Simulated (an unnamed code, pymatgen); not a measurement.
**What cell gives these lines?**

Radiation: Co Kα1 X-rays, λ = 1.78896 Å. One phase. Its formula is MnAg2PbO4. Its calculated density is 6.79 g/cm³.

Simulated with pymatgen: kinematic powder X-ray diffraction, neutral independent atoms without anomalous dispersion, Lorentz-polarisation factor of an unpolarised beam without monochromator; isotropic B of 0.19 Å² (Pb), 0.26 Å² (Ag), 0.39 Å² (Mn) and 0.4 Å² (O). Listed are lines of intensity 0.5 or more between 0° and 70°.

```tsv
2θ (°)	I
21.408	1.0
22.395	19.8
27.913	0.6
35.446	100.0
38.132	8.3
39.887	28.2
43.612	10.9
46.220	10.9
56.364	5.1
57.681	13.8
59.295	2.9
60.571	23.9
62.664	3.0
69.556	26.7
```

Find the lattice, the cell and the symmetry.

The lines index on tetragonal axes, where 1/d² = (h² + k²)/a² + l²/c². Least squares over the listed lines gives 1/a² = 0.036353 and 1/c² = 0.010779 Å⁻².

```
2θ (°)  1/d² obs  hkl  1/d² calc
21.408   0.04312  002    0.04312
22.395   0.04713  101    0.04713
27.913   0.07270  110    0.07271
35.446   0.11582  112    0.11582
38.132   0.13337  103    0.13336
39.887   0.14541  200    0.14541
43.612   0.17246  004    0.17246
46.220   0.19255  211    0.19254
56.364   0.27877  213    0.27877
57.681   0.29082  220    0.29082
59.295   0.30583  105    0.30583
60.571   0.31787  204    0.31787
62.664   0.33796  301    0.33795
69.556   0.40664  312    0.40664
```

Cell: a = 5.2448 Å, c = 9.6319 Å; volume 265.0 Å³.

All indices obey h+k+l=2n, so the lattice is body-centred (I). The space group sets no further condition on zones or rows. Absences alone leave I4, I-4, I4/m, I422, I4mm, I-4m2, I-42m and I4/mmm; intensities must choose among them.

Z = ρV/(1.6605 M) = 6.79 × 265.0/(1.6605 × 541.87) = 2.00, so Z = 2.

The structure behind the pattern is MnAg2PbO4 in I-42m (no. 121):

| site | atom | x | y | z |
| --- | --- | --- | --- | --- |
| 2a | Pb | 0 | 0 | 0 |
| 4d | Ag | 0 | 1/2 | 1/4 |
| 2b | Mn | 1/2 | 1/2 | 0 |
| 8i | O | 0.1967 | 0.1967 | 0.3981 |

The structure is made up (other elements in a known structure type) and was relaxed with DFT (PBE) in that symmetry; it need not be stable.

Measured cost of the runs behind these results (MnAg2PbO4), all on 4 threads of Arm Neoverse V1, shared host:

| program | run | level | atoms | k-mesh | cutoff | wall time |
| --- | --- | --- | --- | --- | --- | --- |
| pymatgen | X-ray powder pattern | – | – | – | – | 1.7 s |
| unnamed code | cell relaxation | PBE, spin-polarised | 8 | 8×8×8 | 420 eV | 7.1 min |

[Logs are printed without paths, hosts, clocks, repeated set-up lines and the standing remarks that a program may print on its own settings, such as how far it seeks lower states.]

[A formula made up here can match a known compound.]
